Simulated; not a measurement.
# From PBEsol to G0W0: PtSSe/PtSSe (1T bilayer)

How far does one-shot GW move the PBEsol gap of PtSSe/PtSSe (1T bilayer)?

Main program and level: unnamed code; PBEsol, then G0W0 on it, plane waves, PAW.

## 1. Starting point

The cell holds 6 atoms: 2 Pt, 2 S and 2 Se. Its edges and angles: a = 3.660 Å, b = 3.660 Å, c = 43.400 Å, α = 90.0°, β = 90.0°, γ = 120.0°. Regions: layer 1 (PtSSe), 3 atoms (1 Pt, 1 S and 1 Se); layer 2 (PtSSe), 3 atoms (1 Pt, 1 S and 1 Se). Vacuum lies along c.

Coordinates:

```cif
data_structure
_symmetry_space_group_name_H-M 'P 1'
_symmetry_Int_Tables_number 1
_cell_length_a 3.6600
_cell_length_b 3.6600
_cell_length_c 43.4000
_cell_angle_alpha 90.000
_cell_angle_beta 90.000
_cell_angle_gamma 120.000
_cell_volume 503.48
loop_
_atom_site_label
_atom_site_type_symbol
_atom_site_fract_x
_atom_site_fract_y
_atom_site_fract_z
_atom_site_occupancy
Pt1 Pt 0.00000 0.00000 0.43594 1
S2 S 0.33333 0.66667 0.46544 1
Se3 Se 0.66667 0.33333 0.40645 1
Pt4 Pt 0.66667 0.33333 0.56406 1
S5 S 0.33333 0.66667 0.53456 1
Se6 Se 0.00000 0.00000 0.59355 1
```

The start is a generated structure, not a measured one. At the settings of the band run the largest force is still 0.08 eV/Å. Spin-orbit coupling is left out unless a step names it. The Coulomb interaction is cut off across the vacuum.

The logs state that the PAW files were generated under PBE.

## 2. Relaxation

The structure is relaxed first.

This step: DFT, PBEsol-D3(BJ), plane waves, PAW; PAW set soft_1.

Contents of input.yaml:

```yaml
crystal:
  lattice:
    - [3.66, 0.0, 0.0]
    - [-1.83, 3.1696529779, 0.0]
    - [0.0, 0.0, 43.4]
  atoms:
    - { symbol: Pt, position: [0.0, 0.0, 0.4359447004] }
    - { symbol: S, position: [0.3333333333, 0.6666666667, 0.465437788] }
    - { symbol: Se, position: [0.6666666667, 0.3333333333, 0.4064516129] }
    - { symbol: Pt, position: [0.6666666667, 0.3333333333, 0.5640552996] }
    - { symbol: S, position: [0.3333333333, 0.6666666667, 0.534562212] }
    - { symbol: Se, position: [0.0, 0.0, 0.5935483871] }
  periodic: [true, true, false]
kpoints:
  mp_grid: { grid: [6, 6, 1] }
hamiltonian:
  xc: pbesol
  dispersion: d3bj
  pseudopotentials: { kind: paw, paw: { folder: soft_1 }, xc_functional: pbe }
scf:
  occupations: { method: fermi_dirac, width: 0.02 }
relax:
  f_tol: 0.01
  max_steps: 100
  cell: {}
output:
  write_density: true
  write_potential: true
  elf: true
  volumetric_format: npy
```

Command:

```
$ dft run input.yaml --threads 8 --pin off --max-ram 17510MiB --backend cpu --events-out ev --progress --plain --runs-dir out
```

Numbers of over 12 decimals in the logs are rounded to 6 here.

The log of the run:

```text
Engine: dft, aarch64-unknown-linux-gnu
Pseudopotentials: kind: paw
Pseudopotential: Pt, paw, valence charge 18, recommended cutoff 420 eV (normal), soft_1/Pt.paw
Pseudopotential: S, paw, valence charge 6, recommended cutoff 420 eV (normal), soft_1/S.paw
Pseudopotential: Se, paw, valence charge 16, recommended cutoff 420 eV (normal), soft_1/Se.paw
Functional definition: PBEsol
  exchange = pbesol_x
  correlation = pbesol_c
Crystal: 6 atoms, lattice volume = 503.480 Å³
Basis set: ecut = 420 eV, 9769 PW (Γ), exchange–correlation on 50×50×600 points (8 copies of the dense FFT grid, shifted against one another)
Bands: 48, of which v1, the nominal top of the filled ones, is band 40 counted from 1 (39 counted from 0)
Symmetry: 12 space group operations
Space group: P-3m1 (ITA 164), of the structure as read, at distance tolerance 8.0e-5 Å
k-points: 7 of 36
Non-local potential: Pt, projectors of the file, l = 0: 3, l = 1: 2, l = 2: 2, l = 3: 1
Non-local potential: S, projectors of the file, l = 0: 2, l = 1: 2, l = 2: 1
Non-local potential: Se, projectors of the file, l = 0: 2, l = 1: 2, l = 2: 3, l = 3: 1
PAW form: soft (Blöchl's): semilocal exchange-correlation on the pseudo side does not see the compensation charge
PAW frozen core: Pt, regenerated for the run's functional, and the local potential with it (the file was generated under x = pbe(κ = 0.804, μ = 0.219515), c = pbe(β = 0.066725))
PAW frozen core: S, regenerated for the run's functional, and the local potential with it (the file was generated under x = pbe(κ = 0.804, μ = 0.219515), c = pbe(β = 0.066725))
PAW frozen core: Se, regenerated for the run's functional, and the local potential with it (the file was generated under x = pbe(κ = 0.804, μ = 0.219515), c = pbe(β = 0.066725))
PAW one-centre angular grid: Pt, 590 points (default); XC on 64 Gauss nodes
PAW one-centre angular grid: S, 110 points (default); XC on 64 Gauss nodes
PAW one-centre angular grid: Se, 590 points (default); XC on 64 Gauss nodes
Initial density: superposition of atomic densities (neutral atoms: chi_scale 0, normalization atom)
Initial wavefunctions: pseudopotential atomic-orbital guess
Functional: x = pbesol(κ = 0.804, μ = 0.123457), c = pbesol(β = 0.046)
SCF iter   1: F=—  HF=-37394.782541 eV  |F-HF|=—  |Δ(HF+E_count)|=         —  Δρ=4.35e-2  dr2=1.16e1  ethr=3.10e-3  ⟨swp⟩=17.3  Hψ=2269  notcnv=0
preconditioner: auto → Resta (q_TF=auto, 2.008 Å⁻¹)  ε∞=2.5  [insulator: Δε(μ)=1.376 eV  Ē_g=8.938 eV  σ=0.020 eV  W_gap=1.00  n_scr=56 (ndim 8)  ℏωp=11.0 eV  f_vac=0.727  D(μ)=0.00/eV (n_scr^D=0)  ε∞_Penn≈2.5  vacuum switching on, ρ_ref=5.8e-3 e/Å³]
SCF iter   2: F=—  HF=-37393.914164 eV  |F-HF|=—  |Δ(HF+E_count)|=   8.68e-1  Δρ=2.64e-2  dr2=8.51e0  ethr=3.10e-3  ⟨swp⟩=4.4  Hψ=943  notcnv=0  defer=28
SCF iter   3: F=—  HF=-37392.707260 eV  |F-HF|=—  |Δ(HF+E_count)|=    1.21e0  Δρ=1.04e-2  dr2=9.86e-1  ethr=3.10e-3  ⟨swp⟩=4.0  Hψ=696  notcnv=0  defer=18
SCF iter   4: F=—  HF=-37392.631887 eV  |F-HF|=—  |Δ(HF+E_count)|=   7.54e-2  Δρ=7.23e-3  dr2=2.30e-1  ethr=1.23e-3  ⟨swp⟩=3.4  Hψ=571  notcnv=0  defer=22
SCF iter   5: F=—  HF=-37392.614336 eV  |F-HF|=—  |Δ(HF+E_count)|=   1.76e-2  Δρ=3.17e-3  dr2=1.05e-1  ethr=2.87e-4  ⟨swp⟩=2.4  Hψ=481  notcnv=0  defer=22
SCF iter   6: F=—  HF=-37392.604247 eV  |F-HF|=—  |Δ(HF+E_count)|=   1.01e-2  Δρ=6.29e-4  dr2=5.04e-3  ethr=1.31e-4  ⟨swp⟩=3.0  Hψ=463  notcnv=0  defer=22
SCF iter   7: F=—  HF=-37392.604931 eV  |F-HF|=—  |Δ(HF+E_count)|=   6.85e-4  Δρ=1.85e-4  dr2=3.19e-4  ethr=6.30e-6  ⟨swp⟩=3.0  Hψ=619  notcnv=0  defer=22
SCF iter   8: F=—  HF=-37392.604937 eV  |F-HF|=—  |Δ(HF+E_count)|=   5.76e-6  Δρ=8.07e-5  dr2=4.76e-5  ethr=3.99e-7  ⟨swp⟩=3.3  Hψ=694  notcnv=0  defer=22
SCF iter   9: F=—  HF=-37392.604874 eV  |F-HF|=—  |Δ(HF+E_count)|=   6.31e-5  Δρ=5.00e-5  dr2=1.84e-5  ethr=5.95e-8  ⟨swp⟩=3.0  Hψ=671  notcnv=0  defer=22
SCF iter  10: F=—  HF=-37392.604869 eV  |F-HF|=—  |Δ(HF+E_count)|=   4.71e-6  Δρ=1.34e-5  dr2=2.61e-6  ethr=2.30e-8  ⟨swp⟩=3.1  Hψ=629  notcnv=0  defer=22
SCF iter  11: F=-37392.604869 eV  HF=-37392.604869 eV  |F-HF|=6.34e-8  |Δ(HF+E_count)|=   2.54e-7  Δρ=2.23e-6  dr2=9.25e-8  ethr=1.25e-10  ⟨swp⟩=14.0  Hψ=3560  notcnv=0
SCF 1 converged in 11 iterations: F = -37392.604869 eV  dr2 = 9.25e-8
  greatest PAW one-centre occupation: 1.000 electrons in one spin orbital (limit 2), on the Pt atom at site 3 (counted from 0), in its partial waves of l = 0
relax step   1: F+E_penalty+E_count = -37392.60486879 eV  Δ(F+E_penalty+E_count) = +0.000e0 eV  max|allowed force component| = 1.268e0 eV/Å  Δτ_max = 0.0000 Å  P = -6.445 N/m  Ω = 503.480 Å³  fix = [c, alpha, beta]  reactions: c +0.000 N/m  (11 SCF iters, dr2 threshold 1.00e-7 eV, accepted)
[...]
relax step   2: F+E_penalty+E_count = -37392.79980084 eV  Δ(F+E_penalty+E_count) = -1.949e-1 eV  max|allowed force component| = 3.890e-1 eV/Å  Δτ_max = 0.1945 Å  P = +1.008 N/m  Ω = 488.242 Å³  energy of the carried Pulay correction = +9.268e-4 eV  fix = [c, alpha, beta]  reactions: c +0.000 N/m  (8 SCF iters, dr2 threshold 6.00e-7 eV, accepted)
[...]
relax step   3: F+E_penalty+E_count = -37392.81916240 eV  Δ(F+E_penalty+E_count) = -1.936e-2 eV  max|allowed force component| = 2.940e-2 eV/Å  Δτ_max = 0.0446 Å  P = -0.313 N/m  Ω = 486.109 Å³  energy of the carried Pulay correction = +1.059e-3 eV  fix = [c, alpha, beta]  reactions: c +0.000 N/m  (7 SCF iters, dr2 threshold 6.00e-7 eV, accepted)
[...]
relax step   4: F+E_penalty+E_count = -37392.81998104 eV  Δ(F+E_penalty+E_count) = -8.186e-4 eV  max|allowed force component| = 1.245e-2 eV/Å  Δτ_max = 0.0061 Å  P = -0.027 N/m  Ω = 484.190 Å³  energy of the carried Pulay correction = +1.178e-3 eV  fix = [c, alpha, beta]  reactions: c +0.000 N/m  (7 SCF iters, dr2 threshold 7.48e-8 eV, accepted)
[...]
relax step   5: F+E_penalty+E_count = -37392.82003795 eV  Δ(F+E_penalty+E_count) = -5.691e-5 eV  max|allowed force component| = 8.392e-3 eV/Å  Δτ_max = 0.0135 Å  P = -0.049 N/m  Ω = 483.907 Å³  energy of the carried Pulay correction = +1.196e-3 eV  fix = [c, alpha, beta]  reactions: c +0.000 N/m  (9 SCF iters, dr2 threshold 9.69e-9 eV, accepted)
[...]
relax step   6: F+E_penalty+E_count = -37392.81879343 eV  Δ(F+E_penalty+E_count) = +1.245e-3 eV  max|allowed force component| = 8.146e-3 eV/Å  Δτ_max = 0.0000 Å  P = -0.046 N/m  Ω = 483.907 Å³  fix = [c, alpha, beta]  reactions: c +0.000 N/m  stress off target by 4.61e-2 N/m on what of the cell is left free  SCF on the basis re-selected at this cell (its energy is not comparable with the rows above)  (8 SCF iters)
basis re-selected at this cell: Δ(F+E_penalty+E_count) = +1.245e-3 eV, ΔP = +0.002 N/m vs the last step (what re-selecting the basis moved, of the pressure what is left beyond the Pulay correction that the steps carried, after the strain that the cell walked since its last selection, with what the two solves' SCF thresholds leave and, on support functions, any second-order correction that the steps lacked; it is no measure of the basis error at this ecutwfc). The dense FFT grid was sized anew with the basis: this SCF ran on 24×24×300 points, the steps before it on 25×25×300, so part of this shift can come from that change (see relax.cell in the input reference). [rest of the remark cut]
WARN: The output density's exchange-correlation potential varies sharply where the density is thin. Do not read a vacuum level from v_tot or v_xc, or from such a field of the output density. On a cell that repeats whose density bears no net charge and no dipole along the vacuum's axis use v_es (v_loc + v_h of the components); under efield.dipole_correction with no amplitude use v_es + v_field, which holds any externa [...]
SCF converged after 8 iterations
Free energy (F): -37392.818793 eV
Harris-Foulkes:  -37392.818793 eV  (|F-HF|=4.37e-11)
Internal energy: -37392.818793 eV  (E = F + TS)
E sigma→0 (E₀):  -37392.818793 eV
Fermi energy:    -4.567412 eV
--- Per-component energies (eV) ---
  E_band       = -2642.591250
  E_kinetic    = 1625.230449
  E_local      = -375818.712972  (includes V_loc(G=0)·N_el)
  E_nonlocal   = -222.200732
  E_hartree    = 186849.704191
  E_xc         = -806.954018
  E_vxc        = -887.296368  (∫ρ·V_xc dr)
  E_paw        = -24049.084377  (= ΣΔE_a)
  E_vpaw       = -1039.021025  (= ΣTr[D̂ρ^β])
  E_aug_tail   = 0.001482  (compensation charges beyond the density's cutoff)
  E_ewald      = 175028.142279
  E_disp       = -1.659959  (pairwise vdW)
  E_core_change = 2.714865  (= ΣΔE_core)
  E_smearing   = -0.000000  (= −TS)
  E_closure    = 0.000000  (closes the sum)
  Σ components = -37392.818793   (vs F -37392.818793, Δ=0.00e0)
--- Forces (eV/Å), atoms counted from 1 ---
  atom   1  Pt     0.00000000     0.00000000    -0.00012692
  atom   2  S     -0.00000000     0.00000000    -0.00296099
  atom   3  Se     0.00000000    -0.00000000     0.00814631
  atom   4  Pt     0.00000000    -0.00000000     0.00012692
  atom   5  S      0.00000000    -0.00000000     0.00296099
  atom   6  Se    -0.00000000     0.00000000    -0.00814631
  max |Σ_I F_I| component: 4.63e-18 eV/Å
--- 2D stress c σ (N/m, compression-positive) ---
       -0.046144      -0.000000      -0.000000
       -0.000000      -0.046144      -0.000000
        0.000000       0.000000       0.000000
  P = ½ c Tr σ = -0.0461 N/m
--- Band table (eV; the first three rows and the last of 7) ---
  k-point 0: bands = [... 36 lower, -5.8008, -5.7193, -5.7193, -5.5889, -2.4890, -2.4890, -2.3725, -2.3725, ... 4 higher]
  k-point 1: bands = [... 36 lower, -5.9250, -5.8029, -5.7279, -5.0745, -3.8902, -3.6824, -2.8565, -2.7404, ... 4 higher]
  k-point 2: bands = [... 36 lower, -6.5453, -6.4864, -6.4387, -5.8943, -3.8209, -3.4044, -2.9204, -2.7881, ... 4 higher]
  k-point 6: bands = [... 36 lower, -6.6778, -6.6778, -6.6502, -6.1308, -4.0823, -3.7738, -3.4372, -3.4372, ... 4 higher]
  ° read free of the cell's end (the report's vacuum.weakly_bound_levels)
--- Relaxed structure (5 steps of the walk, 5 accepted, 1 SCFs on fresh bases) ---
  F+E_penalty+E_count = -37392.81879343 eV   max|allowed force component| = 8.146e-3 eV/Å   (the final SCF, on the basis selected at the relaxed cell)
  cell:  # Å, volume = 483.9068 Å³
    - [3.588151, 0.0, 0.0]
    - [-1.794075, 3.107430, 0.0]
    - [0.0, 0.0, 43.4]
  atoms:
    - { symbol: Pt, position: [0, 0, 0.434245] }
    - { symbol: S, position: [0.333333, 0.666667, 0.461858] }
    - { symbol: Se, position: [0.666667, 0.333333, 0.403364] }
    - { symbol: Pt, position: [0.666667, 0.333333, 0.565755] }
    - { symbol: S, position: [0.333333, 0.666667, 0.538142] }
    - { symbol: Se, position: [0, 0, 0.596636] }
```

Wall time 12 s (8 threads of Arm Neoverse V1, shared host); peak memory 1.2 GiB.

The steps of the relaxation:

```
step  energy less that of the first step (eV)  largest force component (eV/Å)  volume (Å³)
   1                                   0.0000                          1.2676       503.48
   2                                  -0.1949                          0.3890       488.24
   3                                  -0.2143                          0.0294       486.11
   4                                  -0.2151                          0.0124       484.19
   5                                  -0.2152                          0.0084       483.91
  6*                                  -0.2139                          0.0081       483.91
```

Relaxation steps marked * repeat the geometry before them on a plane-wave basis chosen anew for their cell, so energy and pressure can jump there.

The run keeps the 12 symmetry operations that it works with, so distortions that break them were not tested.

```
cell as run  before  after  change
      a (Å)   3.660  3.588  -2.0 %
      b (Å)   3.660  3.588  -2.0 %
```

The atoms that moved most (Å, along periodic axes as changes of fractional coordinates times the final cell, across vacuum about the mean position):

```
atom     dx     dy      dz  length
  S2  0.000  0.000  -0.155   0.155
  S5  0.000  0.000   0.155   0.155
 Se6  0.000  0.000   0.134   0.134
 Se3  0.000  0.000  -0.134   0.134
 Pt4  0.000  0.000   0.074   0.074
 Pt1  0.000  0.000  -0.074   0.074
```

The relaxed structure:

```xyz
6
Lattice="3.5882 0.0000 0.0000 -1.7941 3.1074 0.0000 0.0000 0.0000 43.4000" Properties=species:S:1:pos:R:3
Pt    0.0000    0.0000   18.8462
S     0.0000    2.0716   20.0446
Se    1.7941    1.0358   17.5060
Pt    1.7941    1.0358   24.5538
S     0.0000    2.0716   23.3554
Se    0.0000    0.0000   25.8940
```

The program's warnings for this run: xc potential rough in thin density.

## 3. Bands along the symmetry lines

Levels along a band path and on the mesh show where this functional puts the band edges.

This step: DFT, PBEsol, plane waves, PAW; PAW set soft_1.

The cell differs from the one that the last finished run ended in (c 43.400 → 40.000 Å).

Contents of input.yaml:

```yaml
crystal:
  lattice:
    - [3.5881508399, 0.0, 0.0]
    - [-1.7940754199, 3.10742978, 0.0]
    - [0.0, 0.0, 40.0]
  atoms:
    - { symbol: Pt, position: [0.0, 0.0, 0.4286556576] }
    - { symbol: S, position: [0.3333333333, 0.6666666667, 0.4586162139] }
    - { symbol: Se, position: [0.6666666667, 0.3333333333, 0.3951504528] }
    - { symbol: Pt, position: [0.6666666667, 0.3333333333, 0.5713443424] }
    - { symbol: S, position: [0.3333333333, 0.6666666667, 0.5413837861] }
    - { symbol: Se, position: [0.0, 0.0, 0.6048495472] }
  periodic: [true, true, false]
kpoints:
  mp_grid: { grid: [6, 6, 1] }
  band_path:
    path:
      - [0, 0, 0]
      - [0.5, 0, 0]
      - [0.3333333333333, 0.3333333333333, 0]
      - [0, 0, 0]
    npoints: 10
hamiltonian:
  xc: pbesol
  pseudopotentials: { kind: paw, paw: { folder: soft_1 }, xc_functional: pbe }
scf:
  occupations: { method: fermi_dirac, width: 0.02 }
  n_extra_bands: 6
output:
  eigenvalues: true
  forces: true
  stress: true
  write_density: true
  write_potential: true
  elf: true
  volumetric_format: npy
```

The log of the run:

```text
[...]
Crystal: 6 atoms, lattice volume = 445.997 Å³
Basis set: ecut = 420 eV, 8575 PW (Γ), exchange–correlation on 48×48×540 points (8 copies of the dense FFT grid, shifted against one another)
Bands: 46, of which v1, the nominal top of the filled ones, is band 40 counted from 1 (39 counted from 0)
Symmetry: 12 space group operations
[...]
k-points: 7 of 36
[...]
SCF iter   1: F=—  HF=-37393.376650 eV  |F-HF|=—  |Δ(HF+E_count)|=         —  Δρ=4.64e-2  dr2=1.12e1  ethr=3.10e-3  ⟨swp⟩=16.7  Hψ=2083  notcnv=0
[...]
SCF iter  11: F=-37391.158822 eV  HF=-37391.158822 eV  |F-HF|=3.81e-9  |Δ(HF+E_count)|=   8.68e-8  Δρ=1.01e-6  dr2=1.43e-8  ethr=1.25e-10  ⟨swp⟩=28.3  Hψ=3470  notcnv=0
SCF 1 converged in 11 iterations: F = -37391.158822 eV  dr2 = 1.43e-8
[...]
NSCF: frozen V_eff on 31 k-points
[...]
SCF converged after 11 iterations
Free energy (F): -37391.158822 eV
[...]
Internal energy: -37391.158822 eV  (E = F + TS)
E sigma→0 (E₀):  -37391.158822 eV
Fermi energy:    -4.567478 eV
[...]
--- Forces (eV/Å), atoms counted from 1 ---
  atom   1  Pt     0.00000000     0.00000000    -0.07680230
  atom   2  S      0.00000000    -0.00000000    -0.04301278
  atom   3  Se    -0.00000000     0.00000000    -0.05876285
  atom   4  Pt     0.00000000    -0.00000000     0.07680230
  atom   5  S     -0.00000000     0.00000000     0.04301278
  atom   6  Se     0.00000000    -0.00000000     0.05876285
  max |Σ_I F_I| component: 2.08e-17 eV/Å
--- 2D stress c σ (N/m, compression-positive) ---
        2.415011      -0.000000       0.000000
       -0.000000       2.415011       0.000000
        0.000000       0.000000       0.000000
  P = ½ c Tr σ = 2.4150 N/m
--- Band table (eV; the first three rows and the last of 7) ---
  k-point 0: bands = [... 36 lower, -5.8009, -5.7194, -5.7194, -5.5889, -2.4891, -2.4891, -2.3726, -2.3726, ... 2 higher]
  k-point 1: bands = [... 36 lower, -5.9251, -5.8030, -5.7280, -5.0745, -3.8903, -3.6824, -2.8566, -2.7404, ... 2 higher]
  k-point 2: bands = [... 36 lower, -6.5453, -6.4865, -6.4388, -5.8944, -3.8210, -3.4045, -2.9204, -2.7882, ... 2 higher]
  k-point 6: bands = [... 36 lower, -6.6779, -6.6779, -6.6503, -6.1309, -4.0824, -3.7738, -3.4373, -3.4373, ... 2 higher]
```

Run time: 4.7 s. Hardware: 8 threads; peak memory 1.2 GiB.

In the SCF lines HF is the Harris–Foulkes energy and dr2 the Hartree energy of the density residual, in eV; the loop may stop once dr2 is under the threshold and the program's other checks hold. Hψ counts applications of the Hamiltonian.

This step gave:

| Quantity | Value |
| --- | --- |
| filled bands | 40 |
| gap | 0.7919 eV |
| valence top at | k = (0.100, 0.100, 0.000) |
| conduction bottom at | k = (0.250, 0.000, 0.000) |
| least direct gap | 1.012 eV |
| cell height | 40 Å |
| thickness between outer atoms | 8.388 Å |
| ionisation potential (top face) | 5.037 eV |
| electron affinity (top face) | 4.245 eV |

Over mesh and path the gap is 0.792 eV, from k = (0.100, 0.100, 0.000) to k = (0.250, 0.000, 0.000). The least direct gap found is 1.012 eV, at k = (0.200, 0.000, 0.000). On the 6×6×1 mesh alone the same run gives 0.992 eV, so that mesh misses an edge of PBEsol: 0.992 − 0.792 = +0.200 eV. The program's warnings for this run: xc potential rough in thin density.

The electronic bands at the labelled points (eV, zero at the top of the highest nominally filled band):

```
  point  band 37  band 38  band 39  band 40  band 41  band 42  band 43  band 44
      Γ    -0.76    -0.68    -0.68    -0.55     2.55     2.55     2.66     2.66
halfway    -1.14    -1.02    -0.95    -0.39     0.79     1.23     2.07     2.19
      M    -2.55    -2.53    -2.36    -1.71     2.00     2.21     2.25     2.39
halfway    -2.06    -1.86    -1.62    -1.20     1.32     1.56     1.88     1.99
      K    -1.64    -1.64    -1.61    -1.09     0.95     1.26     1.60     1.60
halfway    -1.39    -1.23    -0.85    -0.25     1.21     1.22     1.39     1.68
      Γ    -0.76    -0.68    -0.68    -0.55     2.55     2.55     2.66     2.66
```

Electrostatic potential energy in the ca plane at fractional y = 0.000, with atoms of Pt and Se within 0.2 Å of it. With pseudopotentials it is smooth inside the atoms' cores, unlike the true potential.

Values in eV, 5 rows by 16 columns, each cell a mean:
```
 -6 -42 -31  -2   0   0  -1  -5 -17 -15  -1   0   0   0   0   0
 -6 -11  -8  -3   0  -1  -5  -7  -9  -5  -1   0   0   0   0   0
-10  -4  -6  -5   0  -2  -8 -12  -5  -2   0   0   0   0   0   0
 -5 -19 -13  -2   0  -1  -4  -6 -13  -9  -1   0   0   0   0   0
 -7 -46 -36  -2   0   0  -1  -5 -14 -14  -2   0   0   0   0   0
```
Columns run along c (16.0 Å, from fractional 0.39 to 0.79 of the cell; values clipped at the 3rd and 97th percentile), rows up along a (3.6 Å). Atoms in or near the plane, at fractional coordinates: Pt at (0.43, 0.00), Se at (0.60, 0.00).

ELF in the ca plane at fractional y = 0.000, with atoms of Pt and Se within 0.2 Å of it. It is the smooth field of the valence electrons, not physical close to the nuclei.

Ten even steps from '0' (0.00) to '9' (0.89), each cell a mean:
```
12466664310000000000257436999741000000000000
23345543321000011111247878997521000000000000
55533334553100245543235677764200000000000000
77642246776300467763333332110000000000000000
77642246777301478864333211000000000000000000
66542235665200356653233454431000000000000000
44334433332000123322236788886310000000000000
12356653210000000001257657998631000000000000
13566665310000000000256215999742000000000000
```
Columns run along c (16.0 Å, from fractional 0.39 to 0.79 of the cell), rows up along a (3.6 Å). Atoms in or near the plane, at fractional coordinates: Pt at (0.43, 0.00), Se at (0.60, 0.00).

[end of part 1 of 2]

[Paths, hosts, dates, memory and timing lines, banners, echoed tables and standing remarks are left out of the program output.]

[Logs are printed without paths, hosts, clocks, repeated set-up lines and the standing remarks that a program may print on its own settings, such as how far it seeks lower states.]

[Runs of the session that timed out or met a known fault of the program may be left out.]

[Cells called generated may have been cut or substituted from an entry of the Crystallography Open Database or the Materials Project.]

[Hosts, paths, dates, database ids (printed as entryN), source tags and the programs' standing remarks are cut or masked in the printed files.]
